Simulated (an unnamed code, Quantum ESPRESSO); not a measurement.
# Screening and band shifts of 1T-SnS2, 1 layer, part 3 of 6

Wanted: polarisability and gap of 1T-SnS2, 1 layer against a perpendicular field.

Quantum ESPRESSO 7.5; plane-wave DFT, vdW-DF-cx, GBRV ultrasoft pseudopotentials made under PBE; geometry and cross-check by the unnamed code with PAW datasets.

So far. Step 3 (SCF with pw.x: no field): The run needed 14 iterations to bring the estimated error under 1e-09 Ry; the largest force on any atom, held or free, is 0.11 eV/Å. Step 4 (Electrostatic potential): The vacuum is flat to 0.1 meV/Å, so its level is well defined. Inside the slab the curve depends on the local part of the pseudopotentials; only the vacuum level has a meaning of its own.

## 5. Band structure: no field

A bands run reads the converged density and follows the path given under K_POINTS.

f0.bands.in

```
&control
  prefix = 'f0.bands'
  outdir = './out'
  pseudo_dir = './pseudo'
  calculation = 'bands'
  tefield = .true.
  dipfield = .true.
/
&system
  ibrav = 0
  nat = 3
  ntyp = 2
  ecutwfc = 40
  ecutrho = 200
  input_dft = 'vdw-df-cx'
  occupations = 'smearing'
  smearing = 'fd'
  degauss = 0.004
  edir = 3
  emaxpos = 0.97
  eopreg = 0.04
  eamp = 0.0
  nbnd = 19
/
&electrons
  conv_thr = 1e-07
  mixing_beta = 0.4
  electron_maxstep = 120
  mixing_mode = 'local-TF'
/
ATOMIC_SPECIES
  S   32.0600  s_pbe_v1.4.uspp.F.UPF
  Sn  118.7100  sn_pbe_v1.4.uspp.F.UPF
CELL_PARAMETERS angstrom
  3.70263872055919 -0.00000000000000 -0.00000000000000
  -1.85131936027960 3.20657919304017 -0.00000000000000
  -0.00000000000000 -0.00000000000000 18.81516684270000
ATOMIC_POSITIONS crystal
  S   0.666666666667 0.333333333333 0.421447597753
  Sn  0.000000000000 0.000000000000 0.500000011231
  S   0.333333333333 0.666666666667 0.578552391016
K_POINTS crystal_b
4
  0.0000000000 0.0000000000 0.0000000000 14
  0.5000000000 0.0000000000 0.0000000000 14
  0.3333333333 0.3333333333 0.0000000000 14
  0.0000000000 0.0000000000 0.0000000000 1
```

Launch:

```
$ cp -r out/f0.save out/f0.bands.save
$ cp out/f0.xml out/f0.bands.xml
$ OMP_NUM_THREADS=1 mpirun -n 4 pw.x -nk 4 -in f0.bands.in > f0.bands.out
```

The program printed:

```text
[banner, memory and clock lines left out]
Program PWSCF v.7.5 starts

          URL

     Presently no symmetry can be used with electric field

     IMPORTANT: XC functional enforced from input :
     Exchange-correlation= VDW-DF-CX
                           (   1   4  27   0   1   0   0)
     Any further DFT definition will be discarded
     Please, verify this is what you really want

     Atomic positions and unit cell read from directory:
     ./out/f0.bands.save/

     G-vector sticks info

     bravais-lattice index     =            0
     lattice parameter (alat)  =       6.9970  a.u.
     unit-cell volume          =    1507.5023 (a.u.)^3
     number of atoms/cell      =            3
     number of atomic types    =            2
     number of electrons       =        26.00
     number of Kohn-Sham states=           19
     kinetic-energy cutoff     =      40.0000  Ry
     charge density cutoff     =     200.0000  Ry
     Exchange-correlation= VDW-DF-CX
                           (   1   4  27   0   1   0   0)

     celldm(1)=   6.996973  celldm(2)=   0.000000  celldm(3)=   0.000000
     celldm(4)=   0.000000  celldm(5)=   0.000000  celldm(6)=   0.000000

     crystal axes: (cart. coord. in units of alat)
               a(1) = (   1.000000  -0.000000  -0.000000 )
               a(2) = (  -0.500000   0.866025  -0.000000 )
               a(3) = (  -0.000000  -0.000000   5.081556 )

     reciprocal axes: (cart. coord. in units 2 pi/alat)
               b(1) = (  1.000000  0.577350  0.000000 )
               b(2) = (  0.000000  1.154701  0.000000 )
               b(3) = (  0.000000  0.000000  0.196790 )

     PseudoPot. # 1 for S  read from file:
     ./pseudo/s_pbe_v1.4.uspp.F.UPF
     Pseudo is Ultrasoft + core correction, Zval =  6.0
     Generated by new atomic code, or converted to UPF format
     Using radial grid of  907 points,  6 beta functions with:
                l(1) =   0
                l(2) =   0
                l(3) =   1
                l(4) =   1
                l(5) =   2
                l(6) =   2
     Q(r) pseudized with  8 coefficients,  rinner =    1.300   1.300   1.300
                                                       1.300   1.300

     PseudoPot. # 2 for Sn read from file:
     ./pseudo/sn_pbe_v1.4.uspp.F.UPF
     Pseudo is Ultrasoft + core correction, Zval = 14.0
     Generated by new atomic code, or converted to UPF format
     Using radial grid of  891 points,  6 beta functions with:
                l(1) =   0
                l(2) =   0
                l(3) =   1
                l(4) =   1
                l(5) =   2
                l(6) =   2
     Q(r) pseudized with  8 coefficients,  rinner =    1.350   1.350   1.350
                                                       1.350   1.350

     atomic species   valence    mass     pseudopotential
     S                 6.00    32.06000     S ( 1.00)
     Sn               14.00   118.71000     Sn( 1.00)

     No symmetry found

   Cartesian axes

     site n.     atom                  positions (alat units)
         1        S      tau(   1) = (   0.5000000   0.2886751   2.1416097  )
         2        Sn     tau(   2) = (   0.0000000   0.0000000   2.5407782  )
         3        S      tau(   3) = (  -0.0000000   0.5773503   2.9399465  )

     number of k points=    43  Fermi-Dirac smearing, width (Ry)=  0.0040
                       cart. coord. in units 2pi/alat
        k(    1) = (   0.0000000   0.0000000   0.0000000), wk =   0.0465116
        k(    2) = (   0.0357143   0.0206197   0.0000000), wk =   0.0465116
        k(    3) = (   0.0714286   0.0412393   0.0000000), wk =   0.0465116
        k(    4) = (   0.1071429   0.0618590   0.0000000), wk =   0.0465116
        k(    5) = (   0.1428571   0.0824786   0.0000000), wk =   0.0465116
        k(    6) = (   0.1785714   0.1030983   0.0000000), wk =   0.0465116
        k(    7) = (   0.2142857   0.1237179   0.0000000), wk =   0.0465116
        k(    8) = (   0.2500000   0.1443376   0.0000000), wk =   0.0465116
        k(    9) = (   0.2857143   0.1649572   0.0000000), wk =   0.0465116
        k(   10) = (   0.3214286   0.1855769   0.0000000), wk =   0.0465116
        k(   11) = (   0.3571429   0.2061965   0.0000000), wk =   0.0465116
        k(   12) = (   0.3928571   0.2268162   0.0000000), wk =   0.0465116
        k(   13) = (   0.4285714   0.2474358   0.0000000), wk =   0.0465116
        k(   14) = (   0.4642857   0.2680555   0.0000000), wk =   0.0465116
        k(   15) = (   0.5000000   0.2886751   0.0000000), wk =   0.0465116
        k(   16) = (   0.4880952   0.3092948   0.0000000), wk =   0.0465116
        k(   17) = (   0.4761905   0.3299144   0.0000000), wk =   0.0465116
        k(   18) = (   0.4642857   0.3505341   0.0000000), wk =   0.0465116
        k(   19) = (   0.4523810   0.3711537   0.0000000), wk =   0.0465116
        k(   20) = (   0.4404762   0.3917734   0.0000000), wk =   0.0465116
        k(   21) = (   0.4285714   0.4123930   0.0000000), wk =   0.0465116
        k(   22) = (   0.4166667   0.4330127   0.0000000), wk =   0.0465116
        k(   23) = (   0.4047619   0.4536324   0.0000000), wk =   0.0465116
        k(   24) = (   0.3928571   0.4742520   0.0000000), wk =   0.0465116
        k(   25) = (   0.3809524   0.4948717   0.0000000), wk =   0.0465116
        k(   26) = (   0.3690476   0.5154913   0.0000000), wk =   0.0465116
        k(   27) = (   0.3571429   0.5361110   0.0000000), wk =   0.0465116
        k(   28) = (   0.3452381   0.5567306   0.0000000), wk =   0.0465116
        k(   29) = (   0.3333333   0.5773503   0.0000000), wk =   0.0465116
        k(   30) = (   0.3095238   0.5361110   0.0000000), wk =   0.0465116
        k(   31) = (   0.2857143   0.4948717   0.0000000), wk =   0.0465116
        k(   32) = (   0.2619048   0.4536324   0.0000000), wk =   0.0465116
        k(   33) = (   0.2380952   0.4123930   0.0000000), wk =   0.0465116
        k(   34) = (   0.2142857   0.3711537   0.0000000), wk =   0.0465116
        k(   35) = (   0.1904762   0.3299144   0.0000000), wk =   0.0465116
        k(   36) = (   0.1666667   0.2886751   0.0000000), wk =   0.0465116
        k(   37) = (   0.1428571   0.2474358   0.0000000), wk =   0.0465116
        k(   38) = (   0.1190476   0.2061965   0.0000000), wk =   0.0465116
        k(   39) = (   0.0952381   0.1649572   0.0000000), wk =   0.0465116
        k(   40) = (   0.0714286   0.1237179   0.0000000), wk =   0.0465116
        k(   41) = (   0.0476190   0.0824786   0.0000000), wk =   0.0465116
        k(   42) = (   0.0238095   0.0412393   0.0000000), wk =   0.0465116
        k(   43) = (   0.0000000   0.0000000   0.0000000), wk =   0.0465116

[...]
-6.7918  -4.9426  -4.8372  -3.3106  -3.0782  -1.1673   1.9391   3.2969
     3.6730   3.9740   5.0805

          k = 0.4286 0.2474 0.0000 (  6448 PWs)   bands (ev):

   -23.6408 -23.5502 -23.5475 -23.4941 -23.4905 -14.5778 -13.8260  -9.3904
    -6.9346  -5.0129  -4.8266  -3.3115  -3.1007  -1.2831   1.9041   3.3289
     3.6835   3.8004   5.4670

          k = 0.4643 0.2681 0.0000 (  6454 PWs)   bands (ev):

   -23.6436 -23.5512 -23.5475 -23.4922 -23.4883 -14.4434 -13.8500  -9.5054
    -7.0242  -5.0556  -4.8117  -3.3160  -3.1148  -1.3541   1.8790   3.3964
     3.6396   3.6869   5.8818

          k = 0.5000 0.2887 0.0000 (  6464 PWs)   bands (ev):

   -23.6445 -23.5515 -23.5475 -23.4916 -23.4876 -14.3900 -13.8654  -9.5449
    -7.0547  -5.0700  -4.8051  -3.3184  -3.1196  -1.3780   1.8700   3.4878
     3.5159   3.6875   6.2763

          k = 0.4881 0.3093 0.0000 (  6452 PWs)   bands (ev):

   -23.6441 -23.5513 -23.5478 -23.4916 -23.4878 -14.3867 -13.8642  -9.5461
    -7.0498  -5.0946  -4.8093  -3.3153  -3.1354  -1.3543   1.8986   3.4919
     3.5279   3.6733   6.2802

          k = 0.4762 0.3299 0.0000 (  6447 PWs)   bands (ev):

   -23.6430 -23.5506 -23.5488 -23.4918 -23.4885 -14.3770 -13.8607  -9.5498
    -7.0351  -5.1648  -4.8226  -3.3073  -3.1804  -1.2860   1.9821   3.5044
     3.5637   3.6333   6.2917

          k = 0.4643 0.3505 0.0000 (  6455 PWs)   bands (ev):

   -23.6412 -23.5504 -23.5496 -23.4920 -23.4896 -14.3609 -13.8551  -9.5563
    -7.0107  -5.2713  -4.8469  -3.2970  -3.2477  -1.1815   2.1137   3.5257
     3.5676   3.6293   6.3103

          k = 0.4524 0.3712 0.0000 (  6461 PWs)   bands (ev):

   -23.6387 -23.5527 -23.5481 -23.4923 -23.4911 -14.3387 -13.8480  -9.5657
    -6.9766  -5.4020  -4.8850  -3.3273  -3.2871  -1.0523   2.2836   3.4933
     3.5568   3.7169   6.3347

          k = 0.4405 0.3918 0.0000 (  6461 PWs)   bands (ev):

   -23.6356 -23.5555 -23.5462 -23.4929 -23.4926 -14.3108 -13.8398  -9.5785
    -6.9332  -5.5455  -4.9403  -3.4082  -3.2798  -0.9112   2.4791   3.4127
     3.5998   3.8341   6.3632

          k = 0.4286 0.4124 0.0000 (  6451 PWs)   bands (ev):

   -23.6320 -23.5589 -23.5438 -23.4951 -23.4931 -14.2777 -13.8315  -9.5948
    -6.8806  -5.6915  -5.0157  -3.4802  -3.2761  -0.7704   2.6845   3.3350
     3.6587   3.9817   6.3934

          k = 0.4167 0.4330 0.0000 (  6459 PWs)   bands (ev):

   -23.6280 -23.5628 -23.5412 -23.4975 -23.4936 -14.2398 -13.8241  -9.6147
    -6.8192  -5.8320  -5.1121  -3.5359  -3.2769  -0.6404   2.8813   3.2670
     3.7400   4.1604   6.4220

          k = 0.4048 0.4536 0.0000 (  6461 PWs)   bands (ev):

   -23.6236 -23.5670 -23.5382 -23.5002 -23.4942 -14.1979 -13.8186  -9.6380
    -6.7497  -5.9606  -5.2277  -3.5715  -3.2829  -0.5287   3.0489   3.2140
     3.8513   4.3698   6.4193

          k = 0.3929 0.4743 0.0000 (  6473 PWs)   bands (ev):

   -23.6190 -23.5715 -23.5349 -23.5030 -23.4948 -14.1528 -13.8166  -9.6637
    -6.6727  -6.0727  -5.3579  -3.5867  -3.2946  -0.4399   3.1727   3.1790
     3.9929   4.6070   6.3869

          k = 0.3810 0.4949 0.0000 (  6467 PWs)   bands (ev):

   -23.6143 -23.5763 -23.5314 -23.5059 -23.4955 -14.1054 -13.8197  -9.6904
    -6.5896  -6.1650  -5.4960  -3.5836  -3.3125  -0.3749   3.1630   3.2512
     4.1503   4.8653   6.3354

          k = 0.3690 0.5155 0.0000 (  6463 PWs)   bands (ev):

   -23.6095 -23.5812 -23.5277 -23.5088 -23.4961 -14.0566 -13.8293  -9.7160
    -6.5027  -6.2359  -5.6341  -3.5653  -3.3370  -0.3319   3.1652   3.2918
     4.2995   5.1315   6.2716

          k = 0.3571 0.5361 0.0000 (  6451 PWs)   bands (ev):

   -23.6047 -23.5860 -23.5241 -23.5118 -23.4967 -14.0076 -13.8472  -9.7381
    -6.4175  -6.2847  -5.7618  -3.5352  -3.3684  -0.3071   3.1832   3.3023
     4.4172   5.3791   6.2132

          k = 0.3452 0.5567 0.0000 (  6473 PWs)   bands (ev):

   -23.6000 -23.5908 -23.5206 -23.5147 -23.4971 -13.9595 -13.8748  -9.7535
    -6.3468  -6.3119  -5.8618  -3.4961  -3.4066  -0.2957   3.2139   3.2883
     4.4890   5.5581   6.1954

          k = 0.3333 0.5774 0.0000 (  6459 PWs)   bands (ev):

   -23.5954 -23.5954 -23.5176 -23.5176 -23.4973 -13.9135 -13.9135  -9.7592
    -6.3185  -6.3185  -5.9025  -3.4510  -3.4510  -0.2929   3.2538   3.2538
     4.5118   5.6165   6.2452

          k = 0.3095 0.5361 0.0000 (  6461 PWs)   bands (ev):

   -23.6037 -23.5869 -23.5229 -23.5136 -23.4963 -14.0268 -13.8329  -9.7314
    -6.4132  -6.2780  -5.7712  -3.5545  -3.3522  -0.2971   3.1408   3.3466
     4.4415   5.5060   6.0405

          k = 0.2857 0.4949 0.0000 (  6457 PWs)   bands (ev):

   -23.6102 -23.5793 -23.5274 -23.5129 -23.4936 -14.1874 -13.7753  -9.6397
    -6.5302  -6.1812  -5.5224  -3.6651  -3.2558  -0.2978   3.0008   3.4319
     4.2841   5.3421   5.7206

          k = 0.2619 0.4536 0.0000 (  6465 PWs)   bands (ev):

   -23.6144 -23.5727 -23.5310 -23.5143 -23.4910 -14.3877 -13.7483  -9.4812
    -6.5775  -6.0488  -5.2401  -3.7627  -3.1761  -0.2862   2.8699   3.4796
     4.0929   5.1996   5.3522

          k = 0.2381 0.4124 0.0000 (  6461 PWs)   bands (ev):

   -23.6162 -23.5674 -23.5336 -23.5165 -23.4903 -14.6147 -13.7557  -9.2638
    -6.5336  -5.9017  -4.9454  -3.8230  -3.1241  -0.2619   2.7712   3.4605
     3.8926   4.9985   5.0733

          k = 0.2143 0.3712 0.0000 (  6463 PWs)   bands (ev):

   -23.6155 -23.5633 -23.5349 -23.5189 -23.4919 -14.8543 -13.7967  -9.0035
    -6.3941  -5.7557  -4.6504  -3.8245  -3.1057  -0.2267   2.7074   3.3556
     3.6933   4.7026   4.9257

          k = 0.1905 0.3299 0.0000 (  6451 PWs)   bands (ev):

   -23.6126 -23.5608 -23.5351 -23.5211 -23.4958 -15.0935 -13.8663  -8.7220
    -6.1629  -5.6138  -4.3658  -3.7575  -3.1204  -0.1818   2.6568   3.1692
     3.5047   4.4840   4.7330

          k = 0.1667 0.2887 0.0000 (  6443 PWs)   bands (ev):

   -23.6079 -23.5598 -23.5342 -23.5230 -23.5015 -15.3217 -13.9562  -8.4457
    -5.8497  -5.4590  -4.1024  -3.6310  -3.1620  -0.1283   2.5737   2.9281
     3.3511   4.3105   4.5041

          k = 0.1429 0.2474 0.0000 (  6439 PWs)   bands (ev):

   -23.6020 -23.5604 -23.5323 -23.5250 -23.5078 -15.5311 -14.0569  -8.2020
    -5.4679  -5.2614  -3.8715  -3.4697  -3.2182  -0.0717   2.4187   2.6678
     3.2490   4.0949   4.2549

          k = 0.1190 0.2062 0.0000 (  6409 PWs)   bands (ev):

   -23.5956 -23.5624 -23.5296 -23.5277 -23.5132 -15.7155 -14.1589  -8.0122
    -5.0348  -4.9951  -3.6880  -3.3027  -3.2699  -0.0311   2.1952   2.4281
     3.1641   3.8119   4.0021

          k = 0.0952 0.1650 0.0000 (  6405 PWs)   bands (ev):

   -23.5894 -23.5656 -23.5318 -23.5265 -23.5162 -15.8709 -14.2537  -7.8825
    -4.6548  -4.5732  -3.5800  -3.2811  -3.1547  -0.0460   1.9199   2.2586
     3.0309   3.5351   3.7601

          k = 0.0714 0.1237 0.0000 (  6383 PWs)   bands (ev):

   -23.5841 -23.5694 -23.5361 -23.5233 -23.5174 -15.9943 -14.3345  -7.8043
    -4.2611  -4.1167  -3.5627  -3.2248  -3.0427  -0.1586   1.5989   2.2061
     2.8218   3.3529   3.5407

          k = 0.0476 0.0825 0.0000 (  6399 PWs)   bands (ev):

   -23.5801 -23.5731 -23.5395 -23.5205 -23.5178 -16.0837 -14.3960  -7.7624
    -3.8578  -3.7293  -3.5742  -3.1368  -2.9777  -0.3610   1.2581   2.2702
     2.6177   3.2544   3.3528

          k = 0.0238 0.0412 0.0000 (  6385 PWs)   bands (ev):

   -23.5776 -23.5757 -23.5416 -23.5186 -23.5179 -16.1378 -14.4343  -7.7431
    -3.6278  -3.5164  -3.4383  -3.0393  -2.9670  -0.5688   0.9780   2.3846
     2.4876   3.2023   3.2096

          k = 0.0000 0.0000 0.0000 (  6389 PWs)   bands (ev):

   -23.5767 -23.5767 -23.5423 -23.5179 -23.5179 -16.1559 -14.4474  -7.7376
    -3.6320  -3.3625  -3.3625  -2.9852  -2.9852  -0.6596   0.8667   2.4444
     2.4444   3.1497   3.1855

     XML data file, pseudopotentials, collected wavefunctions

Note: The following floating-point exceptions are signalling: IEEE_UNDERFLOW_FLAG
Note: The following floating-point exceptions are signalling: IEEE_UNDERFLOW_FLAG
Note: The following floating-point exceptions are signalling: IEEE_UNDERFLOW_FLAG
Note: The following floating-point exceptions are signalling: IEEE_UNDERFLOW_FLAG
[key lines of the parts left out:]
Dipole field          0.0000 Ry au,
```

Numbers from this step:

| Property | Result |
| --- | --- |
| valence top, on the run's zero | -2.883 eV |
| gap by band count | 1.505 eV |

Band numbers count within the set of bands kept for display. Electronic bands along the path, in eV, zero at the highest filled level of the SCF mesh; v1 is the highest filled band, c1 the lowest empty one:

```
  point     v4     v3     v2     v1    c1    c2    c3    c4
      Γ  -0.48  -0.48  -0.10  -0.10  2.23  3.75  5.33  5.33
halfway  -1.62  -1.54  -0.52  -0.06  2.47  4.81  6.09  6.29
      M  -2.18  -1.92  -0.43  -0.23  1.51  4.76  6.37  6.40
halfway  -2.95  -2.23  -0.65  -0.39  2.25  5.77  6.15  6.63
      K  -3.43  -3.02  -0.57  -0.57  2.59  6.14  6.14  7.40
halfway  -2.57  -1.22  -0.75  -0.28  2.76  5.46  5.81  6.24
      Γ  -0.48  -0.48  -0.10  -0.10  2.23  3.75  5.33  5.33
```

Along this path the valence top lies between Γ and M and the conduction bottom at M.

## 6. Ground state: field 0.1 V/Å

eamp is the field in Hartree atomic units (1 a.u. = 51.42 V/Å). With dipfield on, it is the field in the vacuum beside an isolated sheet. The run starts from the density of the one before.

f1.in

```
&control
  prefix = 'f1'
  outdir = './out'
  pseudo_dir = './pseudo'
  calculation = 'scf'
  tprnfor = .true.
  tefield = .true.
  dipfield = .true.
/
&system
  ibrav = 0
  nat = 3
  ntyp = 2
  ecutwfc = 40
  ecutrho = 200
  input_dft = 'vdw-df-cx'
  occupations = 'smearing'
  smearing = 'fd'
  degauss = 0.004
  edir = 3
  emaxpos = 0.97
  eopreg = 0.04
  eamp = 0.00194469
/
&electrons
  conv_thr = 1e-09
  mixing_beta = 0.4
  electron_maxstep = 120
  mixing_mode = 'plain'
  startingpot = 'file'
/
ATOMIC_SPECIES
  S   32.0600  s_pbe_v1.4.uspp.F.UPF
  Sn  118.7100  sn_pbe_v1.4.uspp.F.UPF
CELL_PARAMETERS angstrom
  3.70263872055919 -0.00000000000000 -0.00000000000000
  -1.85131936027960 3.20657919304017 -0.00000000000000
  -0.00000000000000 -0.00000000000000 18.81516684270000
ATOMIC_POSITIONS crystal
  S   0.666666666667 0.333333333333 0.421447597753
  Sn  0.000000000000 0.000000000000 0.500000011231
  S   0.333333333333 0.666666666667 0.578552391016
K_POINTS automatic
  12 12 1 0 0 0
```

Launch:

```
$ cp -r out/f0.save out/f1.save
$ OMP_NUM_THREADS=1 mpirun -n 4 pw.x -nk 4 -in f1.in > f1.out
```

The program printed:

```text
[banner, memory and clock lines left out]
Program PWSCF v.7.5 starts
[...]
number of electrons       =        26.00
     number of Kohn-Sham states=           17
     kinetic-energy cutoff     =      40.0000  Ry
     charge density cutoff     =     200.0000  Ry
[...]
number of k points=    74  Fermi-Dirac smearing, width (Ry)=  0.0040
[...]
Dense  grid:    72125 G-vectors     FFT dimensions: (  32,  32, 162)
[...]
The initial density is read from file :
[...]
negative rho (up, down):  4.421E-05 0.000E+00
[...]
Starting wfcs are   17 randomized atomic wfcs
[...]
negative rho (up, down):  4.406E-05 0.000E+00
[...]
estimated scf accuracy    <       0.00620854 Ry
[...]
negative rho (up, down):  4.405E-05 0.000E+00
[...]
estimated scf accuracy    <       0.03561447 Ry
[...]
negative rho (up, down):  4.404E-05 0.000E+00
[...]
estimated scf accuracy    <       0.00004256 Ry
[...]
negative rho (up, down):  4.409E-05 0.000E+00
[...]
estimated scf accuracy    <       0.00001205 Ry
[...]
negative rho (up, down):  4.413E-05 0.000E+00
[...]
estimated scf accuracy    <       0.00000052 Ry
[...]
negative rho (up, down):  4.415E-05 0.000E+00
[...]
estimated scf accuracy    <       0.00000022 Ry
[...]
negative rho (up, down):  4.417E-05 0.000E+00
[...]
estimated scf accuracy    <       0.00000005 Ry
[...]
negative rho (up, down):  4.417E-05 0.000E+00
[...]
estimated scf accuracy    <          3.6E-09 Ry
[...]
negative rho (up, down):  4.417E-05 0.000E+00
[...]
Computed dipole along edir(3) :
        Dipole                0.0593 Ry au,          0.1508 Debye
        Dipole field          0.0005 Ry au,
        E field amplitude [Ha a.u.]:  1.9447E-03
        Potential amp.        0.0990 Ry
        Total length         34.1333 bohr
[...]
the Fermi energy is    -2.0818 ev
!    total energy              =    -207.27213366 Ry
     estimated scf accuracy    <          7.9E-10 Ry
     smearing contrib. (-TS)   =      -0.00000001 Ry
     internal energy E=F+TS    =    -207.27213365 Ry
[...]
one-electron contribution =    -801.17719310 Ry
     hartree contribution      =     406.85144019 Ry
     xc contribution           =     -59.62773996 Ry
     ewald contribution        =     246.68156066 Ry
     electric field correction =      -0.00020143 Ry
     convergence has been achieved in   9 iterations
     negative rho (up, down):  4.417E-05 0.000E+00
[...]
Total force =     0.006318     Total SCF correction =     0.000149
[...]
```

Read from the output:

| Property | Result |
| --- | --- |
| free energy | -2820.0810 eV |
| Fermi energy | -2.082 eV |
| dipole along the normal | 0.03140 e·Å |
| valence top, on the run's zero | -2.872 eV |
| conduction bottom, on the run's zero | -1.364 eV |
| gap by band count | 1.507 eV |

The dipole goes from 0.0000 to 0.0314 e Å, 0.3140 e Å per V/Å.

## 7. Potential by pp.x

f1.pot.in

```
&inputpp
  prefix = 'f1'
  outdir = './out'
  filplot = 'f1.pot.dat'
  plot_num = 11
/
```

Launch:

```
$ OMP_NUM_THREADS=1 mpirun -n 4 pp.x -in f1.pot.in > f1.pot.out
```

Read from the output:

```
slope of the potential above                                          : 0.1000 eV/Å
upper vacuum line continued to the top atoms, over the valence top    : 6.809 eV
slope of the potential below                                          : 0.09998 eV/Å
lower vacuum line continued to the bottom atoms, over the valence top : 6.992 eV
```

The slope in the vacuum is 0.100 eV/Å for an applied 0.10 V/Å, as it should be.

(Part 3 of 6 ends here.)

[Logs are printed without paths, hosts, clocks, repeated set-up lines and the standing remarks that a program may print on its own settings, such as how far it seeks lower states.]

[Hosts, paths, dates, database ids (printed as entryN), source tags and the programs' standing remarks are cut or masked in the printed files.]

[Maps of the electrostatic potential energy from the unnamed code leave out the sawtooth potential of an applied field or a dipole correction, so their vacuum need not be flat; planar profiles and work functions include it.]
